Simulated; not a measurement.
**Bi2Te3 quintuple layer bilayer (AA) in a perpendicular field**

Wanted: the out-of-plane response of the Bi2Te3 quintuple layer bilayer (AA). A positive field points along +c.

Program: an electronic-structure code. Level of theory: plane-wave DFT, PBE-D3(BJ), built-in PAW, in the first sound run; inputs show where later runs differ. Results are calculated unless marked as measured.

## 1. The structure

The cell holds 10 atoms: 6 Te and 4 Bi. Its edges and angles: a = 4.440 Å, b = 4.440 Å, c = 35.700 Å, α = 90.0°, β = 90.0°, γ = 120.0°. Regions: layer 1: Bi2Te3 quintuple layer, 5 atoms (3 Te and 2 Bi); layer 2: Bi2Te3 quintuple layer, 5 atoms (3 Te and 2 Bi). Vacuum lies along c.

## 2. Relaxing the slab

The starting cell is a guess, so the in-plane lattice and the atoms are relaxed first, with the slab cut off from its images along the normal. The program lengthens the vector along the normal by itself, so c and the volume that it reports differ from the typed ones.

input.yaml

```yaml
crystal:
  lattice:
    - [4.44, 0.0, 0.0]
    - [-2.22, 3.8451527928, 0.0]
    - [0.0, 0.0, 35.7]
  atoms:
    - { symbol: Te, position: [0.3333333333, 0.6666666667, 0.2521008403] }
    - { symbol: Bi, position: [0.6666666667, 0.3333333333, 0.2983193277] }
    - { symbol: Te, position: [0.0, 0.0, 0.3529411765] }
    - { symbol: Bi, position: [0.3333333333, 0.6666666667, 0.4075630252] }
    - { symbol: Te, position: [0.6666666667, 0.3333333333, 0.4537815126] }
    - { symbol: Te, position: [0.3333333333, 0.6666666667, 0.5462184874] }
    - { symbol: Bi, position: [0.6666666667, 0.3333333333, 0.5924369748] }
    - { symbol: Te, position: [0.0, 0.0, 0.6470588235] }
    - { symbol: Bi, position: [0.3333333333, 0.6666666667, 0.7016806723] }
    - { symbol: Te, position: [0.6666666667, 0.3333333333, 0.7478991597] }
  periodic: [true, true, false]
kpoints:
  mp_grid: { grid: [12, 12, 1] }
hamiltonian:
  xc: pbe
  dispersion: d3bj
scf:
  occupations: { method: fermi_dirac, width: 0.05 }
  convergence: { dr2_threshold: 1.0e-09 }
relax:
  f_tol: 0.004
  max_steps: 90
  cell: {}
output:
  write_potential: true
  write_density: true
  volumetric_format: npy
```

Run with:

```bash
$ dft run input.yaml --threads 8 --pin off --max-ram 12288MiB --backend cpu --events-out ev --progress --plain --runs-dir out
```

Numbers of over 12 decimals in the logs are rounded to 6 here.

Output:

```text
Warning: crystal.periodic: the lattice vector that does not repeat stood 0.000° off the slab's normal, 35.700 Å along it as the deck builds it. The run solves the slab on a vector along the normal, 59.200 Å long, with every atom where it was (on the deck's vector they left 18.00 Å outside them, and the widest stretch free of ions among them is 3.30 Å). A fractional position that the run reports is one of the run's ce [...]
Warning: relax.cell: scf.convergence.dr2_threshold = 1e-9 eV is looser than the 1.30328819588e-10 eV advised for a relaxation that steers and ends on the stress (1e-10 eV for each atom of the cell: 10, times the square of relax.cell.stress_2d_tol = 0.05 N/m over 27.7 Å (the atoms' height at the walk's start and 5 Å past either face), 1.805e-2 GPa, over a crystal's default 0.05). What an SCF threshold leaves in a stress goes as its square root, and in the free energy as the threshold itself, and one threshold admits the most on a small cell: [figures from the program's tests cut] Set scf.convergence.dr2_threshold to 1.30328819588e-10 eV or tighter. [rest of the remark cut]
crystal.periodic: the lattice vector that does not repeat stood 0.000° off the slab's normal, 35.700 Å along it as the deck builds it. The run solves the slab on a vector along the normal, 59.200 Å long, with every atom where it was (on the deck's vector they left 18.00 Å outside them, and the widest stretch free of ions among them is 3.30 Å). A fractional position that the run reports is one of the run's cell, which [...]
Engine: dft, aarch64-unknown-linux-gnu
Pseudopotentials: kind: paw
Pseudopotential: Te, paw, valence charge 16, recommended cutoff 420 eV (normal), Te.paw
Pseudopotential: Bi, paw, valence charge 15, recommended cutoff 420 eV (normal), Bi.paw
Functional definition: PBE
  parameter kappa = 0.804
  parameter beta = 0.066725
  exchange = pbe_x(kappa = kappa, mu = beta*pi^2/3)
  correlation = pbe_c(beta = beta)
Crystal: 10 atoms, lattice volume = 1010.691 Å³
Basis set: ecut = 420 eV, 19907 PW (Γ), exchange–correlation on 60×60×800 points (8 copies of the dense FFT grid, shifted against one another)
Bands: 94, of which v1, the nominal top of the filled ones, is band 78 counted from 1 (77 counted from 0)
Symmetry: 12 space group operations
Space group: P-3m1 (ITA 164), of the structure as read, at distance tolerance 1.0e-4 Å
k-points: 19 of 144
Non-local potential: Te, projectors of the file, l = 0: 2, l = 1: 2, l = 2: 2, l = 3: 2
Non-local potential: Bi, projectors of the file, l = 0: 2, l = 1: 2, l = 2: 2, l = 3: 2
PAW form: soft (Blöchl's): semilocal exchange-correlation on the pseudo side does not see the compensation charge
PAW one-centre angular grid: Te, 590 points (default); XC on 64 Gauss nodes
PAW one-centre angular grid: Bi, 590 points (default); XC on 64 Gauss nodes
Initial density: superposition of atomic densities (neutral atoms: chi_scale 0, normalization atom), corrected by the library's trained network
Initial wavefunctions: pseudopotential atomic-orbital guess
Functional: x = pbe(κ = 0.804, μ = 0.219515), c = pbe(β = 0.066725)
SCF iter   1: F=—  HF=-91472.033498 eV  |F-HF|=—  |Δ(HF+E_count)|=         —  Δρ=8.60e-4  dr2=9.29e-2  ethr=1.77e-3  ⟨swp⟩=15.3  Hψ=10613  notcnv=0  defer=29
preconditioner: auto → Resta (q_TF=auto, 1.998 Å⁻¹)  ε∞=2.1  [insulator: Δε(μ)=0.613 eV  Ē_g=8.397 eV  σ=0.050 eV  W_gap=0.99  n_scr=162 (ndim 8)  ℏωp=8.7 eV  f_vac=0.642  D(μ)=0.01/eV (n_scr^D=0)  ε∞_Penn≈2.1  vacuum switching on, ρ_ref=5.1e-3 e/Å³]
SCF iter   2: F=—  HF=-91472.079819 eV  |F-HF|=—  |Δ(HF+E_count)|=   4.63e-2  Δρ=1.79e-3  dr2=1.14e0  ethr=5.96e-5  ⟨swp⟩=4.5  Hψ=4197  notcnv=0  defer=148
SCF iter   3: F=—  HF=-91472.028269 eV  |F-HF|=—  |Δ(HF+E_count)|=   5.15e-2  Δρ=5.32e-4  dr2=7.13e-2  ethr=5.96e-5  ⟨swp⟩=2.9  Hψ=2165  notcnv=0  defer=148
SCF iter   4: F=—  HF=-91472.024735 eV  |F-HF|=—  |Δ(HF+E_count)|=   3.53e-3  Δρ=2.26e-4  dr2=1.12e-3  ethr=4.57e-5  ⟨swp⟩=1.9  Hψ=1902  notcnv=0  defer=148
SCF iter   5: F=—  HF=-91472.025399 eV  |F-HF|=—  |Δ(HF+E_count)|=   6.64e-4  Δρ=1.12e-4  dr2=1.21e-4  ethr=7.19e-7  ⟨swp⟩=3.5  Hψ=3086  notcnv=0  defer=148
SCF iter   6: F=—  HF=-91472.025652 eV  |F-HF|=—  |Δ(HF+E_count)|=   2.54e-4  Δρ=5.00e-5  dr2=2.42e-5  ethr=7.78e-8  ⟨swp⟩=3.1  Hψ=2803  notcnv=0  defer=148
SCF iter   7: F=—  HF=-91472.025754 eV  |F-HF|=—  |Δ(HF+E_count)|=   1.02e-4  Δρ=1.02e-5  dr2=2.17e-6  ethr=1.55e-8  ⟨swp⟩=3.2  Hψ=2878  notcnv=0  defer=148
SCF iter   8: F=—  HF=-91472.025873 eV  |F-HF|=—  |Δ(HF+E_count)|=   1.19e-4  Δρ=4.44e-6  dr2=3.91e-7  ethr=1.39e-9  ⟨swp⟩=3.4  Hψ=3713  notcnv=0  defer=146
SCF iter   9: F=—  HF=-91472.025874 eV  |F-HF|=—  |Δ(HF+E_count)|=   5.57e-7  Δρ=1.45e-6  dr2=4.72e-8  ethr=2.51e-10  ⟨swp⟩=3.4  Hψ=3582  notcnv=0  defer=146
SCF iter  10: F=—  HF=-91472.025874 eV  |F-HF|=—  |Δ(HF+E_count)|=   4.98e-8  Δρ=5.37e-7  dr2=5.05e-9  ethr=3.02e-11  ⟨swp⟩=3.3  Hψ=3076  notcnv=0  defer=146
SCF iter  11: F=—  HF=-91472.025874 eV  |F-HF|=—  |Δ(HF+E_count)|=   1.51e-8  Δρ=2.15e-7  dr2=5.02e-9  ethr=1.00e-12  ⟨swp⟩=11.9  Hψ=12951  notcnv=0
SCF iter  12: F=—  HF=-91472.025874 eV  |F-HF|=—  |Δ(HF+E_count)|=   3.78e-9  Δρ=1.42e-7  dr2=6.12e-9  ethr=3.22e-12  ⟨swp⟩=2.0  Hψ=1960  notcnv=0  defer=146
SCF iter  13: F=-91472.025874 eV  HF=-91472.025874 eV  |F-HF|=2.18e-10  |Δ(HF+E_count)|=  1.02e-10  Δρ=7.87e-8  dr2=6.71e-10  ethr=1.00e-12  ⟨swp⟩=8.6  Hψ=10784  notcnv=0
SCF 1 converged in 13 iterations: F = -91472.025874 eV  dr2 = 6.71e-10
  greatest PAW one-centre occupation: 0.998 electrons in one spin orbital (limit 2), on the Te atom at site 5 (counted from 0), in its partial waves of l = 2
relax step   1: F+E_penalty+E_count = -91472.02587397 eV  Δ(F+E_penalty+E_count) = +0.000e0 eV  max|allowed force component| = 3.982e-1 eV/Å  Δτ_max = 0.0000 Å  P = -0.477 N/m  Ω = 1010.691 Å³  fix = [c, alpha, beta]  reactions: c +0.000 N/m  (13 SCF iters, accepted)
Crystal: 10 atoms, lattice volume = 993.303 Å³
Basis set: ecut = 420 eV, 19595 PW (Γ), exchange–correlation on 60×60×800 points (8 copies of the dense FFT grid, shifted against one another)
Initial density: handed on by an earlier stage of this run
Initial wavefunctions: those handed on with the density
iter 1 solved again at ethr=2.45e-5 eV; its pass at ethr=3.10e-3 eV (dr2=3.83e-2 eV) is discarded
SCF iter   1: F=—  HF=-91472.135633 eV  |F-HF|=—  |Δ(HF+E_count)|=         —  Δρ=2.26e-3  dr2=3.80e-2  ethr=2.45e-5  ⟨swp⟩=4.9  Hψ=11170  notcnv=0  defer=3
[...]
SCF iter  10: F=—  HF=-91472.157448 eV  |F-HF|=—  |Δ(HF+E_count)|=   4.61e-9  Δρ=2.89e-7  dr2=1.15e-9  ethr=6.33e-12  ⟨swp⟩=2.8  Hψ=2664  notcnv=0
SCF iter  11: F=-91472.157448 eV  HF=-91472.157448 eV  |F-HF|=9.31e-10  |Δ(HF+E_count)|=   1.82e-9  Δρ=9.42e-8  dr2=1.32e-10  ethr=1.00e-12  ⟨swp⟩=10.9  Hψ=11678  notcnv=0
SCF 3 converged in 11 iterations: F = -91472.157448 eV  dr2 = 1.32e-10
relax step   3: F+E_penalty+E_count = -91472.15744841 eV  Δ(F+E_penalty+E_count) = -2.353e-2 eV  max|allowed force component| = 3.758e-2 eV/Å  Δτ_max = 0.0359 Å  P = -0.681 N/m  Ω = 979.657 Å³  energy of the carried Pulay correction = +1.870e-3 eV  fix = [c, alpha, beta]  reactions: c -0.000 N/m  (11 SCF iters, accepted)
[...]
relax step   4: F+E_penalty+E_count = -91472.16083856 eV  Δ(F+E_penalty+E_count) = -3.390e-3 eV  max|allowed force component| = 5.436e-3 eV/Å  Δτ_max = 0.0319 Å  P = +0.051 N/m  Ω = 971.117 Å³  energy of the carried Pulay correction = +2.395e-3 eV  fix = [c, alpha, beta]  reactions: c +0.000 N/m  (10 SCF iters, accepted)
[...]
relax step   5: F+E_penalty+E_count = -91472.16084142 eV  Δ(F+E_penalty+E_count) = -2.855e-6 eV  max|allowed force component| = 6.394e-4 eV/Å  Δτ_max = 0.0029 Å  P = +0.004 N/m  Ω = 971.371 Å³  energy of the carried Pulay correction = +2.379e-3 eV  fix = [c, alpha, beta]  reactions: c +0.000 N/m  (8 SCF iters, accepted)
Initial wavefunctions: pseudopotential atomic-orbital guess (no wavefunctions were taken with the density)
iter 1 solved again at ethr=1.69e-6 eV; its pass at ethr=3.10e-3 eV (dr2=2.63e-3 eV) is discarded
SCF iter   1: F=—  HF=-91472.158324 eV  |F-HF|=—  |Δ(HF+E_count)|=         —  Δρ=2.69e-5  dr2=1.21e-6  ethr=1.69e-6  ⟨swp⟩=6.3  Hψ=17435  notcnv=0  defer=1
eigensolver tolerance schedule: the retry pair's looser diagonalisation over-reported the residual by 2173.62 of it (diagonalisation noise at an unbounded share of the residual, at the tolerance the schedule requests for it); recorded, not acted on — ethr = c·dr2/N_el stays at c = 1.0e-1
SCF iter   2: F=—  HF=-91472.158477 eV  |F-HF|=—  |Δ(HF+E_count)|=   1.53e-4  Δρ=1.30e-5  dr2=2.96e-7  ethr=7.76e-10  ⟨swp⟩=4.9  Hψ=5302  notcnv=0
SCF iter   3: F=—  HF=-91472.158478 eV  |F-HF|=—  |Δ(HF+E_count)|=   4.64e-7  Δρ=2.85e-6  dr2=1.55e-7  ethr=1.90e-10  ⟨swp⟩=3.1  Hψ=3159  notcnv=0
SCF iter   4: F=—  HF=-91472.158478 eV  |F-HF|=—  |Δ(HF+E_count)|=   7.92e-9  Δρ=1.53e-6  dr2=1.28e-7  ethr=9.95e-11  ⟨swp⟩=2.6  Hψ=2440  notcnv=0
SCF iter   5: F=—  HF=-91472.158478 eV  |F-HF|=—  |Δ(HF+E_count)|=   6.72e-9  Δρ=7.06e-7  dr2=3.00e-8  ethr=8.22e-11  ⟨swp⟩=1.6  Hψ=1903  notcnv=0
SCF iter   6: F=—  HF=-91472.158478 eV  |F-HF|=—  |Δ(HF+E_count)|=   1.82e-9  Δρ=4.80e-7  dr2=3.32e-8  ethr=1.92e-11  ⟨swp⟩=1.9  Hψ=2202  notcnv=0
SCF iter   7: F=—  HF=-91472.158478 eV  |F-HF|=—  |Δ(HF+E_count)|=   2.14e-9  Δρ=2.43e-7  dr2=5.25e-9  ethr=1.92e-11  ⟨swp⟩=1.4  Hψ=1884  notcnv=0
SCF iter   8: F=-91472.158478 eV  HF=-91472.158478 eV  |F-HF|=2.92e-9  |Δ(HF+E_count)|=   1.30e-9  Δρ=7.36e-8  dr2=1.98e-10  ethr=1.00e-12  ⟨swp⟩=14.5  Hψ=13820  notcnv=0
SCF 6 converged in 8 iterations: F = -91472.158478 eV  dr2 = 1.98e-10
relax step   6: F+E_penalty+E_count = -91472.15847751 eV  Δ(F+E_penalty+E_count) = +2.364e-3 eV  max|allowed force component| = 6.993e-4 eV/Å  Δτ_max = 0.0000 Å  P = +0.002 N/m  Ω = 971.371 Å³  fix = [c, alpha, beta]  reactions: c +0.000 N/m  stress off target by 2.28e-3 N/m on what of the cell is left free  SCF on the basis re-selected at this cell (its energy is not comparable with the rows above)  (8 SCF iters)
basis re-selected at this cell: Δ(F+E_penalty+E_count) = +2.364e-3 eV, ΔP = -0.002 N/m vs the last step (what re-selecting the basis moved, of the pressure what is left beyond the Pulay correction that the steps carried, after the strain that the cell walked since its last selection, with what the two solves' SCF thresholds leave and, on support functions, any second-order correction that the steps lacked; it is no m [...]
WARN: The output density's exchange-correlation potential varies sharply where the density is thin. Do not read a vacuum level from v_tot or v_xc, or from such a field of the output density. On a cell that repeats whose density bears no net charge and no dipole along the vacuum's axis use v_es (v_loc + v_h of the components); under efield.dipole_correction with no amplitude use v_es + v_field, which holds any externa [...]
SCF converged after 8 iterations
Free energy (F): -91472.158478 eV
Harris-Foulkes:  -91472.158478 eV  (|F-HF|=2.92e-9)
Internal energy: -91472.158462 eV  (E = F + TS)
E sigma→0 (E₀):  -91472.158470 eV
Entropy (-TS):   -0.000016 eV (-0.002 meV/atom)
Fermi energy:    -4.686970 eV
--- Per-component energies (eV) ---
  E_band       = -4176.253353
  E_kinetic    = 2288.316416
  E_local      = -1077880.272944  (includes V_loc(G=0)·N_el)
  E_nonlocal   = 383.872333
  E_hartree    = 537829.183084
  E_xc         = -1352.582843
  E_vxc        = -1203.144033  (∫ρ·V_xc dr)
  E_paw        = -70625.220499  (= ΣΔE_a)
  E_vpaw       = -3423.398487  (= ΣTr[D̂ρ^β])
  E_aug_tail   = -0.002859  (compensation charges beyond the density's cutoff)
  E_ewald      = 517888.515430
  E_disp       = -3.966580  (pairwise vdW)
  E_smearing   = -0.000016  (= −TS)
  E_closure    = -0.000000  (closes the sum)
  Σ components = -91472.158478   (vs F -91472.158478, Δ=0.00e0)
--- Forces (eV/Å), atoms counted from 1 ---
  atom   1  Te    -0.00000000     0.00000000    -0.00065540
  atom   2  Bi    -0.00000000    -0.00000000     0.00037077
  atom   3  Te    -0.00000000     0.00000000    -0.00064302
  atom   4  Bi    -0.00000000     0.00000000    -0.00024296
  atom   5  Te    -0.00000000    -0.00000000     0.00069926
  atom   6  Te     0.00000000     0.00000000    -0.00069926
  atom   7  Bi     0.00000000    -0.00000000     0.00024296
  atom   8  Te     0.00000000    -0.00000000     0.00064302
  atom   9  Bi     0.00000000     0.00000000    -0.00037077
  atom  10  Te     0.00000000    -0.00000000     0.00065540
  max |Σ_I F_I| component: 9.25e-18 eV/Å
--- 2D stress c σ (N/m, compression-positive) ---
        0.002282       0.000000      -0.000000
       -0.000000       0.002282      -0.000000
       -0.000000      -0.000000       0.000000
  P = ½ c Tr σ = 0.0023 N/m
--- Band table (eV; the first three rows and the last of 19) ---
  k-point 0: bands = [... 74 lower, -5.7271, -5.6381, -5.6381, -5.0867, -4.3423, -4.1268, -3.8065, -3.8065, ... 12 higher]
  k-point 1: bands = [... 74 lower, -5.5949, -5.5214, -5.3858, -5.1587, -4.1502, -3.9298, -3.7230, -3.7068, ... 12 higher]
  k-point 2: bands = [... 74 lower, -5.6664, -5.5781, -5.4716, -5.2270, -3.9589, -3.7647, -3.5026, -3.4145, ... 12 higher]
  k-point 18: bands = [... 74 lower, -6.0997, -6.0997, -5.5590, -5.5590, -3.7715, -3.2332, -3.0233, -3.0233, ... 12 higher]
  the weakly bound empty levels are not read free of the cell's end (no_gap_told)
--- Relaxed structure (5 steps of the walk, 5 accepted, 1 SCFs on fresh bases) ---
  F+E_penalty+E_count = -91472.15847751 eV   max|allowed force component| = 6.993e-4 eV/Å   (the final SCF, on the basis selected at the relaxed cell)
  cell:  # Å, volume = 971.3709 Å³
    - [4.352777, 0.0, 0]
    - [-2.176388, 3.769615, 0]
    - [0, 0, 59.200000]
  atoms:
    - { symbol: Te, position: [0.333333, 0.666667, 0.148589] }
    - { symbol: Bi, position: [0.666667, 0.333333, 0.177963] }
    - { symbol: Te, position: [0, 0, 0.212533] }
    - { symbol: Bi, position: [0.333333, 0.666667, 0.246964] }
    - { symbol: Te, position: [0.666667, 0.333333, 0.276457] }
    - { symbol: Te, position: [0.333333, 0.666667, 0.326583] }
    - { symbol: Bi, position: [0.666667, 0.333333, 0.356077] }
    - { symbol: Te, position: [0, 0, 0.390508] }
    - { symbol: Bi, position: [0.333333, 0.666667, 0.425077] }
    - { symbol: Te, position: [0.666667, 0.333333, 0.454452] }
```

Run time: 1.8 min. Hardware: 8 threads of Arm Neoverse V2, shared host; peak memory 4.3 GiB; 14 min of CPU time.

The steps of the relaxation:

| step | energy less that of the first step (eV) | largest force component (eV/Å) | volume (Å³) |
| --- | --- | --- | --- |
| 1 | 0.0000 | 0.3982 | 1010.69 |
| 2 | -0.1080 | 0.1793 | 993.30 |
| 3 | -0.1316 | 0.0376 | 979.66 |
| 4 | -0.1350 | 0.0054 | 971.12 |
| 5 | -0.1350 | 0.0006 | 971.37 |
| 6* | -0.1326 | 0.0007 | 971.37 |

Relaxation steps marked * repeat the geometry before them on a plane-wave basis chosen anew for their cell, so energy and pressure can jump there.

The run keeps the 12 symmetry operations that it works with, so distortions that break them were not tested.

| cell as run | before | after | change |
| --- | --- | --- | --- |
| a (Å) | 4.440 | 4.353 | -2.0 % |
| b (Å) | 4.440 | 4.353 | -2.0 % |

The atoms that moved most (Å, along periodic axes as changes of fractional coordinates times the final cell, across vacuum about the mean position):

| atom | dx | dy | dz | length |
| --- | --- | --- | --- | --- |
| Te1 | 0.000 | 0.000 | -0.204 | 0.204 |
| Te10 | 0.000 | 0.000 | 0.204 | 0.204 |
| Te6 | 0.000 | 0.000 | -0.166 | 0.166 |
| Te5 | 0.000 | 0.000 | 0.166 | 0.166 |
| Bi9 | 0.000 | 0.000 | 0.115 | 0.115 |
| Bi2 | 0.000 | 0.000 | -0.115 | 0.115 |
| Bi4 | 0.000 | 0.000 | 0.070 | 0.070 |
| Bi7 | 0.000 | 0.000 | -0.070 | 0.070 |

The relaxed structure:

```cif
data_structure
_symmetry_space_group_name_H-M 'P 1'
_symmetry_Int_Tables_number 1
_cell_length_a 4.3528
_cell_length_b 4.3528
_cell_length_c 59.2000
_cell_angle_alpha 90.000
_cell_angle_beta 90.000
_cell_angle_gamma 120.000
_cell_volume 971.37
loop_
_atom_site_label
_atom_site_type_symbol
_atom_site_fract_x
_atom_site_fract_y
_atom_site_fract_z
_atom_site_occupancy
Te1 Te 0.33333 0.66667 0.14859 1
Bi2 Bi 0.66667 0.33333 0.17796 1
Te3 Te 0.00000 0.00000 0.21253 1
Bi4 Bi 0.33333 0.66667 0.24696 1
Te5 Te 0.66667 0.33333 0.27646 1
Te6 Te 0.33333 0.66667 0.32658 1
Bi7 Bi 0.66667 0.33333 0.35608 1
Te8 Te 0.00000 0.00000 0.39051 1
Bi9 Bi 0.33333 0.66667 0.42508 1
Te10 Te 0.66667 0.33333 0.45445 1
```

The lattice constant a goes from 4.440 to 4.353 Å.

(Part 1 of 3 ends here.)

[Logs are printed without paths, hosts, clocks, repeated set-up lines and the standing remarks that a program may print on its own settings, such as how far it seeks lower states.]

[Hosts, paths, dates, database ids (printed as entryN), source tags and the programs' standing remarks are cut or masked in the printed files.]

[Maps of the electrostatic potential energy from the program leave out the sawtooth potential of an applied field or a dipole correction, so their vacuum need not be flat; planar profiles and work functions include it.]
